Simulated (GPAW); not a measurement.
# Se K-edge XANES of InSe (R3m), part 2 of 3

What does one-electron theory with a core hole give for the Se K edge of InSe (R3m)?

GPAW 26.7.0; X-ray absorption from dipole matrix elements to empty bands, plane-wave PAW LDA.

So far. Step 4 (Spectrum without a core hole, Se atom 4): Main maxima below 30 eV (height): 2.0 eV (1.47), 8.0 eV (1.32), 14.8 eV (0.95), 21.0 eV (0.92) and 27.0 eV (1.10). 

The database entry behind the starting cell differs from later determinations by our own check (c about 1.5 % long), so it need not match the best structure at ambient conditions.

**5. Reference energy of the supercell**

Level of this step: plane-wave PAW DFT, LDA, self-consistent field (GPAW).

The photon energy needs a difference of total energies, so the cell and mesh of the coming hole run are first run without a hole.

Input file scf.py:

```python
import numpy as np
from ase import Atoms
from ase.parallel import parprint, paropen
from gpaw import GPAW, PW, FermiDirac, Mixer, MixerDif, setup_paths
from gpaw.test import gen
setup_paths.insert(0, '.')
gen('Se', name='nch1s', xcname='LDA', corehole=(1, 0, 0), write_xml=True)
from gpaw.mpi import world
world.barrier()

atoms = Atoms('In6Se6',
    cell=[[-6, -3.46410162, 0],
     [6, -3.46410162, 0],
     [2, 1.15470054, 8.44]],
    scaled_positions=[[0.8886, 0, 0.6658],
     [0.55526667, 0.33333333, 0.6658],
     [0.22193333, 0.66666667, 0.6658],
     [0, 0, 0],
     [0.66666667, 0.33333333, 0],
     [0.33333333, 0.66666667, 0],
     [0.1719, 0, 0.5157],
     [0.83856667, 0.33333333, 0.5157],
     [0.50523333, 0.66666667, 0.5157],
     [0.3835, 0, 0.1505],
     [0.05016667, 0.33333333, 0.1505],
     [0.71683333, 0.66666667, 0.1505]],
    pbc=True)
atoms.calc = calc = GPAW(legacy_gpaw=True, mode=PW(430, force_complex_dtype=True), xc='LDA', setups={6: 'nch1s'},
    kpts={'size': (3, 3, 2), 'gamma': True}, occupations=FermiDirac(0.02),
    charge=0, mixer=Mixer(0.1, 5, 50), maxiter=150,
    convergence={'density': 0.0001, 'eigenstates': 1e-6}, txt='scf.txt')
energy = atoms.get_potential_energy() + calc.get_reference_energy()
ef = calc.get_fermi_level()
out = dict(energy=energy, fermi=ef, forces=atoms.get_forces().tolist())
parprint(f'all-electron energy {energy:.4f} eV, Fermi level {ef:.4f} eV')
ev = np.array([[calc.get_eigenvalues(k, s) for k in range(len(calc.get_ibz_k_points()))] for s in range(calc.get_number_of_spins())])
out['homo'], out['lumo'], out['counts'] = ev[ev < ef].max(), ev[ev > ef].min(), sorted(set((ev < ef).sum((0, 2)).tolist()))
out['filled'] = (ev[:, 0] < ef).sum(1).tolist()
import json
with paropen('out.json', 'w') as f:
    json.dump(out, f)
```

Run with:

```
> OMP_NUM_THREADS=1 mpirun -n 4 gpaw python scf.py
```

Numbers of over 12 decimals in the logs are rounded to 6 here.

The log of the run:

```text
Input parameters:
  convergence: {density: 0.0001,
                eigenstates: 1e-06}
  kpts: {gamma: True,
         size: (3, 3, 2)}
  maxiter: 150
  mixer: {backend: pulay,
          beta: 0.1,
          method: separate,
          nmaxold: 5,
          weight: 50}
  mode: {ecut: 430.0,
         force_complex_dtype: True,
         name: pw}
  occupations: {fixmagmom: False,
                name: fermi-dirac,
[...]
4s(2) :    -0.642093     1.095786
*s    :     0.357907
4p(4) :    -0.244602     1.027373
*p    :     0.755398
*d    :     0.000000
--------------------------------

Diagonalizing with gridspacing h=0.050

state   all-electron     PAW
-------------------------------
4s:      -0.642093    -0.642657
4p:      -0.244602    -0.244988
*d:                    0.040490
*f:                    0.073581
-------------------------------
all-electron energy -1355159.5556 eV, Fermi level 4.4914 eV
[key lines of the parts left out:]
Converged after 14 iterations.
Dipole moment: (4.489410, 2.591962, -3.369238) |e|*Ang
Free energy:    -50.771331
Fermi level: 4.49138
```

It took 41 s on 4 MPI ranks of Arm Neoverse V1, shared host; peak memory 0.26 GiB.

Reference energy: -1355159.556 eV with the cores included.

**6. Spectrum with FCH, Se atom 3**

The holes are 6.9 Å apart. In GPAW the data set carries the hole's charge, so charge=0 means a charged cell and charge=-1 a neutral one. The excited electron is left out and a uniform background balances the charge. After the field has converged, empty bands are computed with the density fixed and the dipole matrix elements are summed.

Input file xas.py:

```python
import numpy as np
from ase import Atoms
from ase.parallel import parprint, paropen
from gpaw import GPAW, PW, FermiDirac, Mixer, MixerDif, setup_paths
from gpaw.test import gen
setup_paths.insert(0, '.')
gen('Se', name='fch1s', xcname='LDA', corehole=(1, 0, 1), write_xml=True)
from gpaw.mpi import world
world.barrier()

atoms = Atoms('In6Se6',
    cell=[[-6, -3.46410162, 0],
     [6, -3.46410162, 0],
     [2, 1.15470054, 8.44]],
    scaled_positions=[[0.8886, 0, 0.6658],
     [0.55526667, 0.33333333, 0.6658],
     [0.22193333, 0.66666667, 0.6658],
     [0, 0, 0],
     [0.66666667, 0.33333333, 0],
     [0.33333333, 0.66666667, 0],
     [0.1719, 0, 0.5157],
     [0.83856667, 0.33333333, 0.5157],
     [0.50523333, 0.66666667, 0.5157],
     [0.3835, 0, 0.1505],
     [0.05016667, 0.33333333, 0.1505],
     [0.71683333, 0.66666667, 0.1505]],
    pbc=True)
atoms.calc = calc = GPAW(legacy_gpaw=True, mode=PW(430, force_complex_dtype=True), xc='LDA', setups={6: 'fch1s'},
    kpts={'size': (3, 3, 2), 'gamma': True}, occupations=FermiDirac(0.02),
    charge=0, mixer=Mixer(0.1, 5, 50), maxiter=150,
    convergence={'density': 0.0001, 'eigenstates': 1e-6}, txt='scf.txt')
energy = atoms.get_potential_energy() + calc.get_reference_energy()
ef = calc.get_fermi_level()
out = dict(energy=energy, fermi=ef, forces=atoms.get_forces().tolist())
parprint(f'all-electron energy {energy:.4f} eV, Fermi level {ef:.4f} eV')
ev = np.array([[calc.get_eigenvalues(k, s) for k in range(len(calc.get_ibz_k_points()))] for s in range(calc.get_number_of_spins())])
out['homo'], out['lumo'], out['counts'] = ev[ev < ef].max(), ev[ev > ef].min(), sorted(set((ev < ef).sum((0, 2)).tolist()))
out['filled'] = (ev[:, 0] < ef).sum(1).tolist()

from ase.units import Ha
from gpaw.xas import dipole_matrix_elements
nb = int(calc.get_number_of_electrons() / 2) + 211
top, nb = nb, nb + 8 + nb // 12
nscf = calc.fixed_density(kpts={'size': (3, 3, 2), 'gamma': True}, nbands=nb,
    convergence={'bands': top, 'eigenstates': 1e-5}, maxiter=60, txt='nscf.txt')
cell = atoms.cell.array
ops = [cell.T @ U.T @ np.linalg.inv(cell.T) for U in nscf.wfs.kd.symmetry.op_scc]
filled = [57]  # bands filled in the ground state, by spin
E = np.arange(-6, 34, 0.1)
fwhm = np.interp(E, [4, 25], [2.33, 3.5])
Y, X, zero, highest = 0, 0, 1e9, 1e9
for spin in range(nscf.get_number_of_spins()):
    wfs = nscf.wfs
    A = dipole_matrix_elements(wfs.setups[6])
    eps = np.zeros((wfs.kd.nibzkpts, nb))
    d = np.zeros((3, A.shape[1], wfs.kd.nibzkpts, nb), complex)
    for kpt in wfs.kpt_u:
        if kpt.s == spin and 6 in kpt.P_ani:
            eps[kpt.k] = kpt.eps_n * Ha
            d[:, :, kpt.k] = (kpt.weight * wfs.nspins / 2) ** 0.5 * np.inner(A, kpt.P_ani[6])
    world.sum(eps)
    world.sum(d)
    T = np.einsum('amkn,bmkn->abkn', d, d.conj()).real
    T = sum(np.einsum('ai,ijkn,bj->abkn', R, T, R) for R in ops) / len(ops)
    empty = np.ones_like(eps, bool) & (np.arange(nb) >= filled[spin])
    zero, highest = min(zero, eps[empty].min()), min(highest, eps[:, top - 1].min())
    lines = [(eps, T, empty)] if spin == 0 else lines + [(eps, T, empty)]
for eps, T, empty in lines:
    f = np.einsum('aakn->akn', T).reshape(3, -1)
    x = eps.ravel() - zero
    w = np.interp(x, E, fwhm) / 2.35482
    g = np.exp(-0.5 * ((E[:, None] - x) / w) ** 2) / (w * (2 * np.pi) ** 0.5)
    Y = Y + (f * empty.ravel()) @ g.T
    X = X + (f * ~empty.ravel()) @ g.T
out.update(E=E.round(2).tolist(), xas=Y.tolist(), xes=X.tolist(), zero=zero, valid=highest - zero, nk=len(eps), nb=nb)
for i in range(0, len(E), 10):
    parprint(f'{E[i]:7.2f}', *(f'{v:10.3e}' for v in Y[:, i]))
import json
with paropen('out.json', 'w') as f:
    json.dump(out, f)
```

Run with:

```
> OMP_NUM_THREADS=1 mpirun -n 4 gpaw python xas.py
```

The log of the run:

```text
Input parameters:
  convergence: {density: 0.0001,
                eigenstates: 1e-06}
  kpts: {gamma: True,
         size: (3, 3, 2)}
  maxiter: 150
  mixer: {backend: pulay,
          beta: 0.1,
          method: separate,
          nmaxold: 5,
          weight: 50}
  mode: {ecut: 430.0,
         force_complex_dtype: True,
         name: pw}
  occupations: {fixmagmom: False,
                name: fermi-dirac,
                width: 0.02}
  setups: {6: fch1s}

Initialize ...

[... PAW data sets ...]

Reference energy: -1342427.601822  # eV

Spin-paired calculation

[... convergence settings ...]
Symmetries present (total): 1
  [... symmetry matrices ...]

18 k-points: 3 x 3 x 2 Monkhorst-Pack grid + [0.000000,0.000000,1/4]
10 k-points in the irreducible part of the Brillouin zone
       k-points in crystal coordinates                weights
   0:     0.00000000    0.00000000    0.00000000          1/18
   1:     0.00000000    0.00000000    0.50000000          1/18
   2:     0.00000000    0.33333333    0.00000000          2/18
   3:     0.00000000    0.33333333    0.50000000          2/18
   4:     0.33333333   -0.33333333    0.00000000          2/18
   5:     0.33333333   -0.33333333    0.50000000          2/18
   6:     0.33333333    0.00000000    0.00000000          2/18
   7:     0.33333333    0.00000000    0.50000000          2/18
   8:     0.33333333    0.33333333    0.00000000          2/18
   9:     0.33333333    0.33333333    0.50000000          2/18

Wave functions: Plane wave expansion
  Cutoff energy: 430.000 eV
  Number of coefficients (min, max): 7091, 7118
  Pulay-stress correction: 0.000000 eV/Ang^3 (de/decut=0.000000)
  Using FFTW library
  Wavefunction extrapolation:
    Improved wavefunction reuse through dual PAW basis

Occupation numbers: Fermi-Dirac:
  width: 0.0200  # eV

Eigensolver
   Davidson(niter=2)

Densities:
  Coarse grid: 35*35*42 grid
  Fine grid: 70*70*84 grid
  Total Charge: 1.000000

Density mixing:
  Method: separate
  Backend: pulay
  Linear mixing parameter: 0.1
  old densities: 5
  Width of damping distribution: 1.1
  Damping of long wavelength oscillations: 50

[... Hamiltonian set-up ...]
Number of atoms: 12
Number of atomic orbitals: 78
Number of bands in calculation: 73
Number of valence electrons: 114
Bands to converge: occupied

... initialized

Initializing position-dependent things.

Density initialized from atomic densities
Creating initial wave functions:
  73 bands from LCAO basis set

        In        Ine       In

            Se        Se

              Se        Se
                   In
                 Se
            In        In

Atomic positions and initial magnetic moments

Positions:
   0 In    -4.000000   -2.309401    5.619352    ( 0.0000,  0.0000,  0.0000)
   1 In    -0.000000   -2.309401    5.619352    ( 0.0000,  0.0000,  0.0000)
   2 In     4.000000   -2.309401    5.619352    ( 0.0000,  0.0000,  0.0000)
   3 In     0.000000    0.000000    0.000000    ( 0.0000,  0.0000,  0.0000)
   4 In    -2.000000   -3.464102    0.000000    ( 0.0000,  0.0000,  0.0000)
   5 In     2.000000   -3.464102    0.000000    ( 0.0000,  0.0000,  0.0000)
   6 Se     0.000000    0.000000    4.352508    ( 0.0000,  0.0000,  0.0000)
   7 Se    -2.000000   -3.464102    4.352508    ( 0.0000,  0.0000,  0.0000)
   8 Se     2.000000   -3.464102    4.352508    ( 0.0000,  0.0000,  0.0000)
   9 Se    -2.000000   -1.154701    1.270220    ( 0.0000,  0.0000,  0.0000)
  10 Se     2.000000   -1.154701    1.270220    ( 0.0000,  0.0000,  0.0000)
  11 Se     0.000000   -4.618802    1.270220    ( 0.0000,  0.0000,  0.0000)

Unit cell:
           periodic     x           y           z      points  spacing
  1. axis:    yes   -6.000000   -3.464102    0.000000    35     0.1668
  2. axis:    yes    6.000000   -3.464102    0.000000    35     0.1714
  3. axis:    yes    2.000000    1.154701    8.440000    42     0.2010

  Lengths:   6.928203   6.928203   8.750253
  Angles:   82.417019 105.303021 120.000000

Effective grid spacing dv^(1/3) = 0.1896

iter:   1   -70.636993
iter:   2   -68.157721   -1.63  -1.18
iter:   3   -66.184892   -1.55  -1.28
iter:   4   -65.888379   -2.26  -1.45
iter:   5   -65.843598   -2.46  -1.63
iter:   6   -65.804655   -2.98  -1.91
iter:   7   -65.797949c  -3.66  -2.48
iter:   8   -65.793125c  -3.96  -2.63
iter:   9   -65.792855c  -4.63  -3.00
iter:  10   -65.792648c  -5.01  -3.13
iter:  11   -65.792625c  -5.52  -3.42
iter:  12   -65.792602c  -6.04c -3.46
iter:  13   -65.792615c  -6.14c -3.63
iter:  14   -65.792606c  -6.57c -3.97
iter:  15   -65.792604c  -7.36c -4.20c

Converged after 15 iterations.

Dipole moment: (4.695621, 2.711018, -3.189382) |e|*Ang

Energy contributions relative to reference atoms: (reference = -1342427.601822)

Kinetic:        +97.519838
Potential:     -109.248039
External:        +0.000000
XC:             -55.074718
Entropy (-ST):   -0.000003
Local:           +1.010317
SIC:             +0.000000
--------------------------
Free energy:    -65.792606
Extrapolated:   -65.792604

Showing only first 2 kpts
 Kpt  Band  Eigenvalues  Occupancy
  0    55      3.37494    2.00000
  0    56      3.37497    2.00000
  0    57      5.58719    0.00000
  0    58      6.02208    0.00000

  1    55      3.39222    2.00000
  1    56      4.12844    1.99986
  1    57      4.50985    0.00014
[...]
Fermi level: 4.31915

Gap: 0.381 eV
Transition (v -> c):
  (s=0, k=1, n=56, [0.00, 0.00, 0.50]) -> (s=0, k=1, n=57, [0.00, 0.00, 0.50])
No difference between direct/indirect transitions

Forces in eV/Ang:
  0 In    0.78655    0.45411    0.73451
  1 In    0.00203   -0.90986    0.72734
  2 In   -0.78695    0.45668    0.72734
  3 In   -0.14191   -0.08193    0.04383
  4 In   -0.00031    0.16552    0.08832
  5 In    0.14319   -0.08303    0.08832
  6 Se   -0.00570   -0.00329   -0.91799
  7 Se    0.00706   -0.00609   -0.21773
  8 Se   -0.00175    0.00916   -0.21773
  9 Se   -0.00629   -0.00363   -0.24201
 10 Se    0.00620   -0.00644   -0.39311
 11 Se   -0.00248    0.00859   -0.39311
Scalar-relativistic atomic LDA calculation for Se (Selenium, Z=34)
Core hole in 1s state (1s occupation: 1.0)
600 radial gridpoints.
|------------------------------------------------|
|------------------------------------------------|
[... the atom generator's iteration count ...]

Energy contributions:
-------------------------
Kinetic:    +1992.176532
XC:           -74.936171
Potential:  -3877.301897
-------------------------
Total:      -1960.061536

state      eigenvalue         ekin         rmax
-----------------------------------------------
1s^1.0 :  -473.814066   594.491378        0.029
2s^2.0 :   -62.777713   119.273514        0.162
2p^6.0 :   -56.419235   117.661311        0.128
3s^2.0 :    -8.945456    28.579454        0.490
3p^6.0 :    -6.765340    26.386029        0.482
3d^10.0:    -2.900021    21.587394        0.429
4s^2.0 :    -1.105925     4.504829        1.414
4p^4.0 :    -0.649487     3.202895        1.619
-----------------------------------------------
(units: Bohr and Hartree)

Generating PAW setup
Kinetic energy of the core from tauc = 1992.701229521997
Cutoffs:
rc(s)=1.600
rc(p)=1.900
rc(d)=1.600
rc(vbar)=1.440
rc(comp)=1.600
rc(nct)=1.900

Kinetic energy of the core states: 1970.355293
Charge: 1.0
Core electrons: 27.0
Valence electrons: 6.0
Pseudo-core charge: 0.688517
Shape function alpha=3.906
Pseudo-electron charge 7.123653
state    eigenvalue         norm
--------------------------------
4s(2) :    -1.105925     1.147115
*s    :    -0.105925
4p(4) :    -0.649487     1.035227
*p    :     0.350513
*d    :     0.000000
--------------------------------

Diagonalizing with gridspacing h=0.050

state   all-electron     PAW
-------------------------------
4s:      -1.105925    -1.106630
4p:      -0.649487    -0.650084
*d:                   -0.134651
*f:                   -0.017877
-------------------------------
all-electron energy -1342493.3944 eV, Fermi level 4.3192 eV
[...]
31.00  9.486e-08  9.476e-08  9.462e-08
  32.00  1.005e-07  9.938e-08  9.595e-08
  33.00  9.951e-08  9.844e-08  9.611e-08
```

Run time: 4.4 min. Hardware: 4 MPI ranks; peak memory 0.43 GiB.

The Se K spectrum, Se atom 3, full core hole (charged cell) (energy from the lowest empty level; intensity scaled to a mean of 1 over the first 20 eV; polarised curves are means over the symmetry-equivalent atoms):

```tsv
E (eV)	isotropic	ε ⊥ c	ε ∥ c
-2.0	0.00	0.00	0.01
-1.4	0.02	0.02	0.03
-0.8	0.10	0.09	0.13
-0.2	0.33	0.30	0.38
0.4	0.75	0.73	0.80
1.0	1.23	1.24	1.21
1.6	1.50	1.58	1.35
2.2	1.46	1.59	1.19
2.8	1.30	1.48	0.94
3.4	1.21	1.43	0.77
4.0	1.15	1.40	0.66
4.6	1.04	1.27	0.58
5.2	0.91	1.09	0.55
5.8	0.90	1.03	0.64
6.4	1.00	1.08	0.84
7.0	1.15	1.17	1.11
7.6	1.25	1.21	1.33
8.2	1.28	1.21	1.42
8.8	1.22	1.15	1.37
9.4	1.10	1.03	1.23
10.0	0.94	0.87	1.07
10.6	0.79	0.72	0.93
11.2	0.70	0.64	0.83
11.8	0.67	0.63	0.75
12.4	0.69	0.69	0.71
13.0	0.74	0.75	0.71
13.6	0.78	0.80	0.74
14.2	0.82	0.82	0.81
14.8	0.85	0.83	0.89
15.4	0.89	0.84	0.98
16.0	0.92	0.86	1.03
16.6	0.93	0.87	1.06
17.2	0.94	0.89	1.06
17.8	0.95	0.90	1.05
18.4	0.97	0.93	1.04
19.0	0.98	0.97	1.02
19.6	0.99	0.98	1.00
20.2	0.98	0.98	0.97
20.8	0.95	0.96	0.93
21.4	0.92	0.94	0.90
22.0	0.92	0.95	0.88
22.6	0.95	0.99	0.89
23.2	1.00	1.05	0.91
23.8	1.05	1.11	0.93
24.4	1.08	1.16	0.94
25.0	1.10	1.18	0.94
25.6	1.11	1.19	0.94
26.2	1.10	1.18	0.95
26.8	1.09	1.14	0.99
27.4	1.07	1.08	1.04
28.0	1.04	1.02	1.08
28.6	1.02	0.98	1.11
29.2	1.02	0.96	1.12
29.8	1.03	0.99	1.11
30.4	1.06	1.04	1.10
31.0	1.09	1.09	1.09
31.6	1.13	1.14	1.10
```

Main maxima below 30 eV (height): 1.8 eV (1.52), 8.0 eV (1.28), 19.6 eV (0.99) and 25.6 eV (1.11). 

**7. Spectrum with FCH, Se atom 4**

The holes are 6.9 Å apart. The excited electron is left out and a uniform background balances the charge. After the field has converged, empty bands are computed with the density fixed and the dipole matrix elements are summed.

Edit xas.py of step 6 so:

```diff
@@ -27,3 +27,3 @@
     pbc=True)
-atoms.calc = calc = GPAW(legacy_gpaw=True, mode=PW(430, force_complex_dtype=True), xc='LDA', setups={6: 'fch1s'},
+atoms.calc = calc = GPAW(legacy_gpaw=True, mode=PW(430, force_complex_dtype=True), xc='LDA', setups={9: 'fch1s'},
     kpts={'size': (3, 3, 2), 'gamma': True}, occupations=FermiDirac(0.02),
@@ -53,3 +53,3 @@
     wfs = nscf.wfs
-    A = dipole_matrix_elements(wfs.setups[6])
+    A = dipole_matrix_elements(wfs.setups[9])
     eps = np.zeros((wfs.kd.nibzkpts, nb))
@@ -57,5 +57,5 @@
     for kpt in wfs.kpt_u:
-        if kpt.s == spin and 6 in kpt.P_ani:
+        if kpt.s == spin and 9 in kpt.P_ani:
             eps[kpt.k] = kpt.eps_n * Ha
-            d[:, :, kpt.k] = (kpt.weight * wfs.nspins / 2) ** 0.5 * np.inner(A, kpt.P_ani[6])
+            d[:, :, kpt.k] = (kpt.weight * wfs.nspins / 2) ** 0.5 * np.inner(A, kpt.P_ani[9])
     world.sum(eps)
```

The log of the run:

```text
Input parameters:
  convergence: {density: 0.0001,
                eigenstates: 1e-06}
  kpts: {gamma: True,
         size: (3, 3, 2)}
  maxiter: 150
  mixer: {backend: pulay,
          beta: 0.1,
          method: separate,
          nmaxold: 5,
          weight: 50}
  mode: {ecut: 430.0,
         force_complex_dtype: True,
         name: pw}
  occupations: {fixmagmom: False,
                name: fermi-dirac,
[...]
*p    :     0.350513
*d    :     0.000000
--------------------------------

Diagonalizing with gridspacing h=0.050

state   all-electron     PAW
-------------------------------
4s:      -1.105925    -1.106630
4p:      -0.649487    -0.650084
*d:                   -0.134651
*f:                   -0.017877
-------------------------------
all-electron energy -1342493.3970 eV, Fermi level 4.3138 eV
[...]
32.00  9.832e-08  9.734e-08  1.102e-07
  33.00  1.002e-07  9.957e-08  1.075e-07
[key lines of the parts left out:]
Converged after 15 iterations.
Dipole moment: (4.480101, 2.586588, -3.779986) |e|*Ang
Free energy:    -65.795212
Fermi level: 4.31378
```

Elapsed: 4.4 min, on 4 MPI ranks; peak memory 0.43 GiB; 17 min of CPU time.

The Se K spectrum, Se atom 4, full core hole (charged cell) (energy from the lowest empty level; intensity scaled to a mean of 1 over the first 20 eV; polarised curves are means over the symmetry-equivalent atoms):

```tsv
E (eV)	isotropic	ε ⊥ c	ε ∥ c
-2.0	0.00	0.00	0.00
-1.4	0.02	0.02	0.03
-0.8	0.09	0.08	0.12
-0.2	0.30	0.28	0.35
0.4	0.71	0.68	0.76
1.0	1.19	1.19	1.19
1.6	1.50	1.56	1.37
2.2	1.48	1.60	1.24
2.8	1.31	1.48	0.98
3.4	1.21	1.42	0.80
4.0	1.16	1.39	0.70
4.6	1.06	1.28	0.63
5.2	0.94	1.12	0.60
5.8	0.93	1.06	0.65
6.4	1.03	1.14	0.80
7.0	1.16	1.23	1.01
7.6	1.22	1.24	1.18
8.2	1.20	1.17	1.27
8.8	1.13	1.07	1.27
9.4	1.04	0.96	1.21
10.0	0.94	0.84	1.13
10.6	0.83	0.73	1.02
11.2	0.74	0.66	0.91
11.8	0.70	0.64	0.81
12.4	0.71	0.68	0.76
13.0	0.75	0.75	0.75
13.6	0.81	0.81	0.79
14.2	0.86	0.86	0.86
14.8	0.90	0.88	0.95
15.4	0.94	0.90	1.03
16.0	0.96	0.90	1.07
16.6	0.96	0.91	1.07
17.2	0.95	0.90	1.04
17.8	0.93	0.90	1.00
18.4	0.93	0.90	0.98
19.0	0.92	0.91	0.95
19.6	0.92	0.92	0.91
20.2	0.90	0.91	0.88
20.8	0.89	0.91	0.85
21.4	0.89	0.92	0.84
22.0	0.93	0.96	0.87
22.6	0.99	1.02	0.92
23.2	1.06	1.10	0.98
23.8	1.12	1.17	1.02
24.4	1.15	1.21	1.03
25.0	1.15	1.22	1.02
25.6	1.14	1.21	1.00
26.2	1.12	1.18	0.98
26.8	1.08	1.14	0.97
27.4	1.05	1.08	0.97
28.0	1.01	1.02	0.99
28.6	0.99	0.97	1.01
29.2	0.98	0.95	1.05
29.8	1.01	0.96	1.10
30.4	1.05	1.00	1.15
31.0	1.11	1.05	1.21
31.6	1.16	1.11	1.26
```

Main maxima below 30 eV (height): 1.8 eV (1.52), 7.8 eV (1.23), 16.2 eV (0.96) and 24.8 eV (1.15). 

(Part 2 of 3 ends here.)

[Banner, clock and machine lines of the logs are left out without a mark of their own.]

[Logs are printed without paths, hosts, clocks, repeated set-up lines and the standing remarks that a program may print on its own settings, such as how far it seeks lower states.]

[Hosts, paths, dates, database ids (printed as entryN), source tags and the programs' standing remarks are cut or masked in the printed files.]

[Lists of maxima count a maximum above −3 eV only where it reaches 4 % of the highest in the window and stands out from its surroundings by 2 % of it (1.5 % where it reaches 55 %); shoulders and weaker maxima are passed over, and of the rest the first, up to two pre-edge ones and the few strongest are named.]
